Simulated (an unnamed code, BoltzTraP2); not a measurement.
# NaLaTe2 (invented, CuAu-ordered zincblende type): band edges, effective masses and transport, part 3 of 3

Aim: where do the bands of NaLaTe2 (invented, CuAu-ordered zincblende type) have their extrema, how heavy are electrons and holes, and what Seebeck coefficient follows?

unnamed code; DFT PBEsol, scalar-relativistic, plane waves, PAW.

So far, gap on the ground-state mesh (eV): step 2 (a first look on a coarse mesh) 1.76; step 3 (relaxing cell and atoms) 2.13; step 4 (relaxing cell and atoms, k-mesh 6×6×4, smearing width 0.02 eV) 2.13; step 9 (k-mesh 6×6×4, smearing width 0.01 eV, other band count) 2.13. Also hole density-of-states mass at 300 K (m_e): step 10 (transport from the interpolated bands) 2.46.

### Step 11. BoltzTraP2

BoltzTraP2 reads the same dense bands, as an independent check.

This step: DFT PBEsol, scalar-relativistic, plane waves, PAW; rigid bands, constant relaxation time (BoltzTraP2 26.3.1).

Run with:

```sh
$ btp2 -vv -n 2 interpolate -m 3 -e -0.11 -E 0.11 boltztrap.boltztrap
$ btp2 -vv -n 2 integrate interpolation.bt2 300:801:250
```

Numbers of over 12 decimals in the logs are rounded to 6 here.

Output:

```text
[... loader messages cut ...]
INFO    │ successfully loaded a VASP calculation
INFO    │ Fermi energy: 0.168802
INFO    │ Number of independent second-order linear response tensors: 2
INFO    │ Nvalence (before BANDANA) = 52.0
INFO    │ BANDANA output
INFO    │ 20 0.066213 0.080376 True
INFO    │ 21 0.069896 0.094943 True
INFO    │ 22 0.090209 0.112386 True
INFO    │ 23 0.090979 0.114105 True
INFO    │ 24 0.105385 0.129661 True
INFO    │ 25 0.112414 0.129661 True
INFO    │ 26 0.207942 0.223117 True
INFO    │ 27 0.215938 0.224622 True
INFO    │ 28 0.223692 0.225496 True
INFO    │ 29 0.224329 0.227283 True
INFO    │ 30 0.224443 0.227422 True
INFO    │ 31 0.226204 0.229730 True
INFO    │ 32 0.228186 0.230876 True
INFO    │ 33 0.228765 0.248342 True
INFO    │ 34 0.229209 0.259655 True
INFO    │ 35 0.239217 0.272633 True
INFO    │ Nvalence (after BANDANA chops off low and high lying bands) = 12.0
INFO    │ there are 140 irreducible k points in the input
INFO    │ 420 irreducible k points have been requested
INFO    │ 16 unique rotations
INFO    │ 6720 total k points in the sphere
INFO    │ 547 irreducible k points have been generated
INFO    │ the interpolation took 0.0312 s
INFO    │ about to save the results to <dir>
INFO    │ saving the results took 0.0349 s
INFO    │ successfully loaded a BT2 calculation
INFO    │ Fermi energy: 0.168802
INFO    │ sucessfully loaded interpolation.bt2
INFO    │ rebuilding the bands took 0.127 s
INFO    │ computing the DOS took 0.0526 s
INFO    │ smoothing the DOS took 0.000357 s
INFO    │ Temperatures: [300. 550. 800.]
INFO    │ Fermi level from DFT: 0.168802
INFO    │ Refined Fermi level: 0.168801
INFO    │ Intrinsic chemical potential for each T: [0.16880142 0.16880142 0.16880142]
INFO    │ Chemical potentials: [0.08981552 0.09028991 0.0907643  0.09123869 0.09171308 0.09218747
INFO    │  ...
INFO    │ computing the FD moments took 0.0498 s
INFO    │ trace output file: interpolation.trace
INFO    │ conductivity/seebeck output file: interpolation.condtens
INFO    │ Hall coefficient output file: interpolation.halltens
INFO    │ JSON output file: interpolation.btj
```

It took 2.4 s on 2 threads of AMD EPYC 9R45, shared host; peak memory 0.93 GiB.

Resolved: 1.6 or more steps of the interpolation mesh to the thermal or Fermi wavevector, and some 400 points in the thermal shell; interpolated between the rows of .condtens and .halltens to the stated doping; y agrees with x. Transport, by row:

```tsv
T (K)	doping (cm^-3, + holes)	mu - E_VBM (eV)	S x (uV/K)	S z (uV/K)	sigma/tau x (1/(Ω m s))	sigma/tau z (1/(Ω m s))	kappa_e/tau x (W/(m K s))	kappa_e/tau z (W/(m K s))	R_H xyz, B along z (cm³/C)	resolved by the mesh
300	-1.00e21	2.333	-71	-89.2	1.18e19	1.05e19	7.37e13	7.22e13	-0.00695	yes
300	-3.00e20	2.268	-87.7	-97.6	5.70e18	4.59e18	4.34e13	3.89e13	-0.0231	yes
300	-1.00e20	2.208	-114.5	-118.5	2.62e18	2.05e18	1.83e13	1.53e13	-0.0672	no
300	-3.00e19	2.156	-184.7	-188.9	9.46e17	7.31e17	5.62e12	4.48e12	-0.215	yes
300	-1.00e19	2.12	-269.3	-275.8	3.34e17	2.54e17	1.87e12	1.44e12	-0.638	yes
300	-1.00e18	2.057	-462.7	-471.1	3.44e16	2.57e16	1.87e11	1.41e11	-6.36	yes
300	1.00e18	0.1187	607.6	595	2.25e16	1.06e16	1.28e11	4.80e10	7.27	yes
300	1.00e19	0.0583	410.1	397.2	2.25e17	1.06e17	1.28e12	4.81e11	0.726	yes
300	3.00e19	0.028	317.4	304	6.72e17	3.15e17	3.88e12	1.44e12	0.242	yes
300	1.00e20	-0.0093	220.6	205	2.21e18	1.02e18	1.31e13	4.74e12	0.0723	yes
300	3.00e20	-0.0534	143.2	121.7	6.33e18	2.80e18	4.02e13	1.34e13	0.0244	no
300	1.00e21	-0.1257	84.8	41.4	1.89e19	6.47e18	1.22e14	3.30e13	0.00769	yes
550	-1.00e21	2.289	-108.8	-130.3	8.34e18	7.70e18	7.40e13	7.16e13	-0.0107	yes
550	-3.00e20	2.215	-160.4	-179	3.82e18	3.26e18	3.95e13	3.80e13	-0.0331	yes
550	-1.00e20	2.151	-222	-238	1.61e18	1.33e18	1.70e13	1.61e13	-0.0935	yes
550	-3.00e19	2.088	-309.3	-324.3	5.44e17	4.41e17	5.67e12	5.30e12	-0.301	yes
550	-1.00e19	2.034	-398.6	-413.4	1.89e17	1.52e17	1.95e12	1.81e12	-0.892	yes
550	-1.00e18	1.924	-594.4	-609.2	1.92e16	1.54e16	1.97e11	1.83e11	-8.87	yes
550	1.00e18	0.2668	697.4	661	1.95e16	7.74e15	1.82e11	4.76e10	7.85	yes
550	1.00e19	0.1572	499.4	462.8	1.94e17	7.70e16	1.82e12	4.76e11	0.785	yes
550	3.00e19	0.1041	405.5	368.5	5.81e17	2.29e17	5.45e12	1.42e12	0.262	yes
550	1.00e20	0.0435	304.7	266.3	1.91e18	7.40e17	1.80e13	4.67e12	0.0791	yes
550	3.00e20	-0.018	217.5	175.5	5.53e18	2.02e18	5.24e13	1.34e13	0.0269	yes
550	1.00e21	-0.1022	133.1	83.8	1.65e19	4.94e18	1.55e14	3.93e13	0.0087	yes
800	-1.00e21	2.227	-156.6	-171.4	5.38e18	5.02e18	6.06e13	4.73e13	-0.0172	yes
800	-3.00e20	2.135	-233	-249.1	2.14e18	1.91e18	2.51e13	2.10e13	-0.0538	yes
800	-1.00e20	2.056	-314.8	-331.1	8.06e17	7.04e17	9.56e12	8.16e12	-0.156	yes
800	-3.00e19	1.971	-413	-429.4	2.54e17	2.20e17	3.03e12	2.60e12	-0.514	yes
800	-1.00e19	1.895	-506	-522.4	8.61e16	7.45e16	1.02e12	8.82e11	-1.54	yes
800	-1.00e18	1.736	-703.5	-720	8.67e15	7.49e15	1.02e11	8.89e10	-15.3	yes
800	1.00e18	0.4384	749.8	709.3	1.60e16	5.33e15	1.78e11	4.93e10	9.21	yes
800	1.00e19	0.2793	551.5	511.1	1.59e17	5.31e16	1.78e12	4.95e11	0.922	yes
800	3.00e19	0.2029	457.3	416.7	4.76e17	1.58e17	5.33e12	1.48e12	0.308	yes
800	1.00e20	0.1177	354.8	314	1.57e18	5.14e17	1.76e13	4.91e12	0.0932	yes
800	3.00e20	0.0358	263.7	222.5	4.56e18	1.43e18	5.12e13	1.45e13	0.0318	yes
800	1.00e21	-0.0659	169.9	129.9	1.37e19	3.77e18	1.55e14	4.62e13	0.0103	yes
```

Where its mesh resolves the carriers it lies within 3 µV/K of the own sums, in the mean over directions.

### Step 12. What came out

| Item | Value |
| --- | --- |
| gap | 2.130 eV, indirect |
| valence-band maximum | Z |
| conduction-band minimum | Γ |
| electron masses (mₑ) | 0.635, 0.635, 0.887 |
| hole masses along [100], from the top branch down (mₑ) | 2.24, 0.565 |
| hole masses along [001], from the top branch down (mₑ) | 2.05, 2.05 |
| Seebeck coefficient at 300 K, n-type 1e19 cm⁻³ (x, y, z) | -268, -268, -273 µV/K |
| Seebeck coefficient at 300 K, p-type 1e19 cm⁻³ (x, y, z) | 413, 413, 395 µV/K |

**Reading.** NaLaTe2 (invented, CuAu-ordered zincblende type) has an indirect gap of 2.13 eV at this level, from Z to Γ, with conductivity masses of 0.70 mₑ (from the curvature) for electrons and 1.5 mₑ (thermal average) for holes. The thermal electron mass at 300 K is 0.92 mₑ, far from the curvature value, so the band is not a simple parabola over kT or further valleys take part. A second conduction valley lies only 0.177 eV higher and fills at high doping or temperature. The valence top is 2-fold degenerate, so holes have several branches whose masses depend on direction. At 1e20 cm⁻³ and 300 K the power factor over τ is larger for holes, by a factor of 2.6; equal relaxation times are assumed, which favours heavy bands. BoltzTraP2 and the finer own interpolation differ by 1 µV/K in the median over 10 shared points, 3 at most. Between 1e17 and 1e18 cm⁻³ the Seebeck coefficient of holes falls by 198 µV/K, the (k/e) ln 10 = 198 µV/K a decade of a non-degenerate gas. Semilocal functionals usually give gaps that are too small, and light masses that are too light along with them. Spin–orbit coupling is left out, which can shift and split bands of the heavier elements. The structure was built on a prototype and is not known to exist; its stability against other structures was not tested.

[Launcher and loader lines and one remark on files are left out of these logs.]

[Logs are printed without paths, hosts, clocks, repeated set-up lines and the standing remarks that a program may print on its own settings, such as how far it seeks lower states.]

[Hosts, paths, dates, database ids (printed as entryN), source tags and the programs' standing remarks are cut or masked in the printed files.]
